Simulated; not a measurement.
# Effective band structure of Rb2MgMnF6 (Mn on 50 % of the Mg sites, one arrangement), part 2 of 4

Aim: the bands of Rb2MgMnF6 (Mn on 50 % of the Mg sites, one arrangement) unfolded onto the small cell's zone, to see what the second element does to them.

DFT, PBE+U, plane-wave PAW, default files, scalar-relativistic (the session's first sound run).

So far, gap on the k-mesh (eV): step 2 (relaxation) 3.94.

The structure was built from a prototype and need not be the compound's stable phase.

In doubt: warnings of the run leave room for a lower electronic state, so energies may not be the lowest and differences between runs may mislead.

## (3) Effective bands

The supercell folds the bands of 4 small cells together. Projecting each state on the small cell's wave vectors undoes that and gives the initial-state part of what angle-resolved photoemission maps, without matrix elements.

The input, input.yaml:

```yaml
crystal:
  lattice:
    - [4.1227608025, -4.1227608025, -4.1227608025]
    - [-4.1227608025, 4.1227608025, -4.1227608025]
    - [4.1227608025, 4.1227608025, 4.1227608025]
  atoms:
    - { symbol: Rb, position: [0.5, 0.5, 0.0] }
    - { symbol: Rb, position: [0.0, 0.0, 0.0] }
    - { symbol: Rb, position: [0.0, 0.5, 0.5] }
    - { symbol: Rb, position: [0.5, 0.0, 0.5] }
    - { symbol: Mn, position: [0.5, 0.5, 0.5], spin: 4.0 }
    - { symbol: Mn, position: [0.0, 0.0, 0.5], spin: 4.0 }
    - { symbol: Mg, position: [0.0, 0.5, 0.0] }
    - { symbol: Mg, position: [0.5, 0.0, 0.0] }
    - { symbol: F, position: [0.75, 0.75, 0.5] }
    - { symbol: F, position: [0.25, 0.25, 0.5] }
    - { symbol: F, position: [0.25, 0.75, 0.0] }
    - { symbol: F, position: [0.75, 0.25, 0.0] }
    - { symbol: F, position: [0.5, 0.2410457825, 0.2410457825] }
    - { symbol: F, position: [0.0, 0.7410457825, 0.2410457825] }
    - { symbol: F, position: [0.0, 0.2589542175, 0.7589542175] }
    - { symbol: F, position: [0.5, 0.7589542175, 0.7589542175] }
    - { symbol: F, position: [0.2410457825, 0.5, 0.2410457825] }
    - { symbol: F, position: [0.7410457825, 0.0, 0.2410457825] }
    - { symbol: F, position: [0.7589542175, 0.5, 0.7589542175] }
    - { symbol: F, position: [0.2589542175, 0.0, 0.7589542175] }
magnetization:
  spin_polarized: true
kpoints:
  mp_grid: { grid: [4, 4, 4] }
scf:
  occupations: { method: fermi_dirac, width: 0.02 }
  n_extra_bands: 16
hamiltonian:
  xc: pbe
  pseudopotentials: { kind: paw }
  hubbard:
    projectors: ortho-atomic
    sites: [{ species: Mn, l: d, u_eff: 3.9 }]
output:
  forces: true
  stress: true
  dos:
    projected:
      site_lists:
        Rb1: [0, 1, 2, 3]
        Mn5: [4, 5]
        Mg7: [6, 7]
        F9: [8, 9]
        F11: [10, 11]
        F13: [12, 13, 14, 15, 16, 17, 18, 19]
    de: 0.05
    e_range: [-30, 12]
    method: { smearing: { sigma: 0.1, scheme: gaussian } }
  eigenstates:
    kpoints:
      - [0.0, 0.0, 0.0]
      - [-0.08333333, 0.08333333, 0.08333333]
      - [-0.16666667, 0.16666667, 0.16666667]
      - [-0.25, 0.25, 0.25]
      - [-0.33333333, 0.33333333, 0.33333333]
      - [-0.41666667, 0.41666667, 0.41666667]
      # [... 32 more points ...]
      - [-0.16666667, -0.16666667, 0.16666667]
      - [-0.08333333, -0.08333333, 0.08333333]
    e_range: [-7.0, 6.0]
    unfold: { supercell_matrix: [[1, -1, -1], [-1, 1, -1], [1, 1, 1]] }
```

On the command line:

```
$ dft run input.yaml --threads 4 --pin off --max-ram 14336MiB --backend cpu --events-out ev --progress --plain --runs-dir out
```

Numbers of over 12 decimals in the logs are rounded to 6 here.

Output:

```text
[...]
Crystal: 20 atoms, lattice volume = 280.301 Å³
Basis set: ecut = 420 eV, 5425 PW (Γ), exchange–correlation on 96×96×96 points (8 copies of the dense FFT grid, shifted against one another)
Bands: 101, of which v1, the nominal top of the filled ones, is band 85 counted from 1 (84 counted from 0)
Symmetry: 32 space group operations
[...]
k-points: 13 of 64
[...]
Starting moments: Σ|m| = 8 μB on 2 of 20 sites
[...]
SCF iter   1: F=—  HF=-34485.803381 eV  |F-HF|=—  |Δ(HF+E_count)|=         —  Δρ=3.30e-1 (↑1.55e-1 ↓3.30e-1)  dr2=7.33e2  dr2_m=2.86e1  M=2.491 μB ∫|m|=2.684 μB  β_m=0.30  ethr=3.10e-3  ⟨swp⟩=6.8  Hψ=10340  notcnv=0  defer=17
[...]
SCF iter  13: F=-34438.283845 eV  HF=-34438.283845 eV  |F-HF|=9.64e-9  |Δ(HF+E_count)|=   2.91e-7  Δρ=2.69e-6 (↑2.69e-6 ↓2.59e-6)  dr2=6.06e-8  dr2_m=3.63e-10  M=10.000 μB ∫|m|=10.021 μB  ethr=5.88e-11  ⟨swp⟩=11.8  Hψ=13358  notcnv=0
SCF 1 converged in 13 iterations: F = -34438.283845 eV  dr2 = 6.06e-8
[...]
NSCF: frozen V_eff on 40 k-points
SCF converged after 13 iterations
Magnetization: 10.0000 μB (90.0000 up, 80.0000 down)
Absolute magnetization: 10.0212 μB (∫|ρ↑−ρ↓|, with the PAW one-centre terms)
[...]
Per-site moments (μB) at R_I (Å): [(0.000646996, 1.202533), (0.000646996, 1.202533), (0.000646996, 1.202533), (0.000646996, 1.202533), (4.180382, 0.850319), (4.180382, 0.850319), (0.00240726, 0.819864), (0.00240726, 0.819864), (0.054354, 0.850319), (0.054354, 0.850319), (0.00103457, 0.850319), (0.00103457, 0.850319), (0.025347, 0.819864), (0.025347, 0.819864), (0.025347, 0.819864), (0.025347, 0.819864), (0.025347, 0.819864), (0.025347, 0.819864), (0.025347, 0.819864), (0.025347, 0.819864)]
Free energy (F): -34438.283845 eV
[...]
Internal energy: -34438.283845 eV  (E = F + TS)
E sigma→0 (E₀):  -34438.283845 eV
Fermi energy:    8.152337 eV
[...]
--- Forces (eV/Å), atoms counted from 1 ---
  atom   1  Rb     0.00000000    -0.00000000    -0.00000000
  atom   2  Rb     0.00000000    -0.00000000     0.00000000
  atom   3  Rb     0.00000000     0.00000000     0.00000000
  atom   4  Rb     0.00000000     0.00000000     0.00000000
  atom   5  Mn     0.00000000    -0.00000000     0.00000000
  atom   6  Mn     0.00000000    -0.00000000     0.00000000
  atom   7  Mg     0.00000000     0.00000000    -0.00000000
  atom   8  Mg     0.00000000     0.00000000    -0.00000000
  atom   9  F      0.00000000     0.00000000     0.00000000
  atom  10  F      0.00000000    -0.00000000     0.00000000
  atom  11  F      0.00000000     0.00000000     0.00000000
  atom  12  F      0.00000000     0.00000000     0.00000000
  atom  13  F     -0.00000000    -0.00815828     0.00000000
  atom  14  F     -0.00000000    -0.00815828     0.00000000
  atom  15  F      0.00000000     0.00815828    -0.00000000
  atom  16  F      0.00000000     0.00815828     0.00000000
  atom  17  F     -0.00815828    -0.00000000    -0.00000000
  atom  18  F     -0.00815828     0.00000000    -0.00000000
  atom  19  F      0.00815828    -0.00000000    -0.00000000
  atom  20  F      0.00815828     0.00000000     0.00000000
  max |Σ_I F_I| component: 7.05e-18 eV/Å
--- Stress (GPa, compression-positive) ---
        5.410947       0.000000       0.000000
       -0.000000       5.410947      -0.000000
        0.000000       0.000000       5.791165
  P = ⅓ Tr σ = 5.5377 GPa (55.377 kbar)
--- Band table (eV; the first three rows and the last of 26) ---
  k-point 0 ↑: bands = [... 81 lower, 3.6357, 3.6678, 4.0664, 4.1320, 4.2449, 4.2449, 5.0048, 5.3530, ... 12 higher]
  k-point 1 ↑: bands = [... 81 lower, 3.7200, 3.8031, 4.0663, 4.1489, 4.2306, 4.2564, 5.0968, 5.2973, ... 12 higher]
  k-point 2 ↑: bands = [... 81 lower, 3.7767, 3.8752, 3.9709, 4.2099, 4.2118, 4.2709, 5.1940, 5.2451, ... 12 higher]
  k-point 12 ↓: bands = [... 81 lower, 11.2585, 11.4059, 11.4753, 11.6794, 11.6794, 11.7838, 11.8585, 12.2342, ... 12 higher]
Occupation matrices written to <dir>
```

It took 81 s on 4 threads of Arm Neoverse V1, shared host; peak memory 2 GiB.

This step gave:

- pressure: 5.538 GPa
- zero of energy: valence-band maximum
- share of occupied states in no projected shell: 0.0048 of the occupied states in the window

A(k,E), total, spin up over k along the path and E. Zero: valence-band maximum.

Ten even steps from '0' (0.0 eV⁻¹) to '9' (5.3 eV⁻¹), each cell a mean:
```
143003222103314101545523126422
410121000000241011043000242000
000010000000000000000000000000
000100000000000010000000000000
001000000001000100000000000000
010000000000101000000000000000
210000000000121000000000000000
000000000000000000000000000000
000000000000000000000000000000
000000000000000000000000000000
000000000000000000000000000000
000000000000000000000000000000
000000000000000000000000000000
000000000000000000011000000000
000000000000000001111100001100
011111111111101121111122111211
000111000000001100122001121010
344444444554433444333444433444
974333577544797556788753268877
899787433469989754333358853343
236776644555322454322233541112
443345445443444544434446534655
```
Columns: k along the path (Å⁻¹) from 0 to 5.76 (not evenly spaced); rows upwards: E (eV) from -4.73 to 7.67.

A(k,E), total, spin dn over k along the path and E. Zero: valence-band maximum.

Ten even steps from '0' (0.0 eV⁻¹) to '9' (6.2 eV⁻¹), each cell a mean:
```
132122000102313102366201245210
310110000010131010011000010000
001000000010000121111110011100
222222211223222321122112221111
344333333334435433212333322333
210000000000221000000000000000
000000000000000000000000000000
000000000000000000000000000000
000000000000000000000000000000
000000000000000000000000000000
000000000000000000000000000000
000000000000000000000000000000
000000000000000000000000000000
000000000000000000000000000000
000000000000000000000000000000
000000000000000000000000000000
000000000000000000000000000000
000000000000000000000000000000
764323444445676555666654246644
789998766778777743322346952345
112334355442111368999974379976
554444544433454432100135420134
```
Columns: k along the path (Å⁻¹) from 0 to 5.76 (not evenly spaced); rows upwards: E (eV) from -4.73 to 7.67.

Peaks of A(k,E) at the labelled points: for each region the eleven nearest the zero at most, each over 6 % of that point's highest, and the highest may be left out; weight and spread sum the levels within three half widths or 0.3 eV, so near peaks share levels. Peaks of the spectral function, the first 40 of 44 rows:

```
point  weight on  E (eV)  A (1/eV)  weight near the peak  rms spread of levels (eV)
    Γ      total   -4.35     3.915                 0.936                      0.054
    Γ      total   -3.59     6.997                 2.809                      0.149
    Γ      total   -3.13     15.34                 8.376                      0.169
    Γ      total   -2.85     19.09                 8.022                      0.139
    Γ      total   -2.55     6.177                 4.267                      0.132
    Γ      total   -2.11     2.447                 0.479                          0
    Γ      total   -0.83     1.789                 0.426                          0
    Γ      total    3.93     3.987                  0.96                          0
    Γ      total    4.41     4.111                 0.983                          0
    Γ      total    5.01     4.981                 1.629                      0.066
    Γ      total    5.53     2.263                 0.489                          0
    X      total   -4.65     8.172                     4                       0.11
    X      total   -4.03     11.96                   3.5                      0.074
    X      total   -3.53     11.86                   5.5                       0.12
    X      total   -3.35     11.02                   8.5                      0.195
    X      total   -3.09     13.25                   5.5                       0.12
    X      total   -2.49     4.513                     1                          0
    X      total   -1.99     3.712                     1                      0.032
    X      total   -1.33     2.138                   0.5                          0
    X      total    5.07     4.292                   1.5                      0.102
    X      total    5.29     2.719                   1.5                      0.102
    X      total    5.63     3.515                     1                      0.037
    M      total   -4.57     5.566                  4.49                      0.164
    M      total   -4.31     10.72                 4.064                      0.116
    M      total   -4.01     5.424                 2.595                      0.132
    M      total   -3.65      14.7                 4.169                      0.039
    M      total   -3.13     5.071                 1.624                      0.142
    M      total   -2.75      10.4                 4.828                      0.121
    M      total   -2.55      8.76                 4.733                      0.118
    M      total   -2.11     2.597                 0.521                          0
    M      total   -0.83     2.358                 0.574                          0
    M      total    5.01     4.188                 1.371                      0.065
    M      total    5.53     2.246                 0.511                          0
    R      total   -4.43     4.184                  0.96                      0.092
    R      total   -3.89     11.53                 4.854                      0.088
    R      total   -3.81     10.54                 4.875                      0.091
    R      total   -3.45     6.636                 1.666                      0.067
    R      total   -2.67     18.87                 6.149                      0.092
    R      total   -1.87     4.101                 0.944                          0
    R      total   -0.83     2.409                 0.574                          0
```

Edge weights, by row:

```
state (among the solved points)  E (eV)   k1   k2   k3  weight
                    valence top       0    0  0.5  0.5     0.5
                    valence top       0  0.5    0  0.5     0.5
              conduction bottom   3.936    0    0    0    0.96
              conduction bottom   3.936  0.5  0.5    0    0.04
```

The DOS has structure finer than the step of the table below, so its rows give means over 1 eV, whole bins alone (the curve runs from -26.7 to 7.70 eV). Peaks (eV: height): total -24.8: 37.2, -22.2: 47.3, -9.0: 54.7, -3.2: 40.2; F 2p -4.6: 21.8, -3.2: 38.8; Rb 4p -9.0: 52.3; Mn 3d -2.2: 6.40, -0.9: 3.98, 5.2: 15.6, 6.0: 6.99; Rb 5p* -3.8: 0.928, 7.5: 2.98.

* holds the states left over by the projection beside any projected weight of its own, shared among the starred shells. The DOS by E, zero at the valence-band maximum; means over each step; 7 of 12 lines; values in states/eV/cell:

```
E (eV)   total     F 2p    Rb 4p    Mn 3d   Rb 5p*    Rb 5s    Mn 4s
   -26       0        0        0        0        0        0        0
   -25    8.00   0.0270   4.9e-4  0.00272        0    0.146   0.0317
   -24  6.7e-4        0        0        0        0   2.8e-5        0
   -23    4.15  0.00125  0.00650   0.0399        0    0.152    0.127
   -22    19.8   0.0111   0.0264   0.0964        0    0.325    0.108
   -21       0        0        0        0        0        0        0
   -20       0        0        0        0        0        0        0
   -19       0        0        0        0        0        0        0
   -18       0        0        0        0        0        0        0
   -17       0        0        0        0        0        0        0
   -16       0        0        0        0        0        0        0
   -15       0        0        0        0        0        0        0
   -14       0        0        0        0        0        0        0
   -13       0        0        0        0        0        0        0
   -12       0        0        0        0        0        0        0
   -11       0        0        0        0        0        0        0
   -10  0.0665  0.00566   0.0600   7.6e-4   1.3e-5   7.1e-6   8.3e-6
    -9    23.9    0.937     22.7   0.0550  0.00437   0.0551   0.0310
    -8  6.3e-5        0   6.3e-5        0        0        0        0
    -7   0.661    0.430        0    0.184  0.00333   3.4e-5   0.0411
    -6    5.39     4.16        0    0.766   0.0263  0.00258    0.206
    -5    14.9     12.3        0     1.90    0.320   0.0685    0.106
    -4    23.9     21.6        0     1.27    0.598    0.230   0.0196
    -3    27.4     26.3        0    0.524    0.381   0.0719  0.00415
    -2    6.33     2.59        0     3.65   0.0319   0.0131  0.00531
    -1    2.63     1.00        0     1.55  0.00936   5.9e-4   8.2e-4
     0   0.746    0.312        0    0.413  0.00262   6.6e-5  0.00685
     1       0        0        0        0        0        0        0
     2       0        0        0        0        0        0        0
     3       0        0        0        0        0        0        0
     4   0.153  0.00619        0   2.4e-5  0.00199   0.0712   0.0354
     5    6.53    0.211        0     5.42   0.0758    0.373    0.215
     6    5.81    0.357        0     3.73   0.0891    0.614    0.595
     7    4.56    0.287        0    0.109    0.800     1.30    0.702
```

Sums over each group's atoms; a table of it gives point samples, which can step over narrow peaks. The DOS of the group by E, zero at the valence-band maximum; 7 of 12 lines; values in states/eV:

```
E (eV)  F13: F 2p  Rb1: Rb 4p  F11: F 2p  F9: F 2p  Mn5: Mn 3d  Rb1: Rb 5s  Mn5: Mn 4s
   -24          0           0          0         0           0           0           0
   -22    0.00918      0.0251    0.00207   0.00196       0.106       0.199      0.0597
   -20          0           0          0         0           0           0           0
   -18          0           0          0         0           0           0           0
   -16          0           0          0         0           0           0           0
   -14          0           0          0         0           0           0           0
   -12          0           0          0         0           0           0           0
   -10          0           0          0         0           0           0           0
    -8          0           0          0         0           0           0           0
    -6       3.36           0      0.433      1.57        1.02     0.00311       0.275
    -4       11.5           0       3.73      2.82       0.836       0.279      0.0168
    -2       1.88           0      0.114      1.17        4.69      0.0183     0.00969
     0      0.126           0    0.00195     0.233       0.463      4.1e-6      0.0101
     2          0           0          0         0           0           0           0
     4     5.8e-4           0          0         0           0      0.0245      0.0111
     6      0.414           0     0.0221    0.0708        5.56       0.572       0.584
```

This run's widths, added to any smearing of the DOS itself: Gaussian 0.2 eV, Lorentzian 0.05 eV. Intensity against binding energy, zero at the valence-band maximum; values in % of the maximum within 13 eV:

```
binding energy (eV)  21.2 eV   60 eV  1486.7 eV  8047.8 eV
                 -1   0.0987   0.117     0.0158    0.00684
                  0     1.83    2.67      0.309     0.0542
                  1     10.7    16.2       1.93      0.297
                  2     16.9    25.4       2.82      0.335
                  3     86.5    86.5       6.34      0.924
                  4     51.2    52.4       4.08      0.725
                  5     28.2    31.1       2.69      0.478
                  6     16.3    18.0       1.79      0.567
                  7    0.716   0.858      0.183      0.124
                  8        -   0.199      0.413      0.404
                  9        -    15.8       97.3       97.3
                 10        -   0.146      0.533      0.529
                 11        -  0.0576      0.119      0.116
                 12        -  0.0379     0.0551     0.0535
                 13        -  0.0286     0.0343     0.0332
                 14        -  0.0233     0.0258     0.0249
                 15        -  0.0200     0.0224     0.0217
                 16        -  0.0183     0.0222     0.0215
                 17        -  0.0181     0.0251     0.0241
                 18        -  0.0198     0.0325     0.0305
                 19        -  0.0256     0.0497     0.0447
                 20        -  0.0437     0.0971     0.0815
                 21        -   0.139      0.333      0.253
                 22        -    19.6       47.6       32.9
                 23        -    1.25       2.95       2.16
                 24        -  0.0909      0.407      0.783
                 25        -    2.54       24.2       62.5
                 26        -  0.0289      0.155      0.343
```

(Part 2 of 4 ends here.)

[Logs are printed without paths, hosts, clocks, repeated set-up lines and the standing remarks that a program may print on its own settings, such as how far it seeks lower states.]

[Hosts, paths, dates, database ids (printed as entryN), source tags and the programs' standing remarks are cut or masked in the printed files.]

[Maps of the electrostatic potential energy from the program leave out the sawtooth potential of an applied field or a dipole correction, so their vacuum need not be flat; work functions include it.]
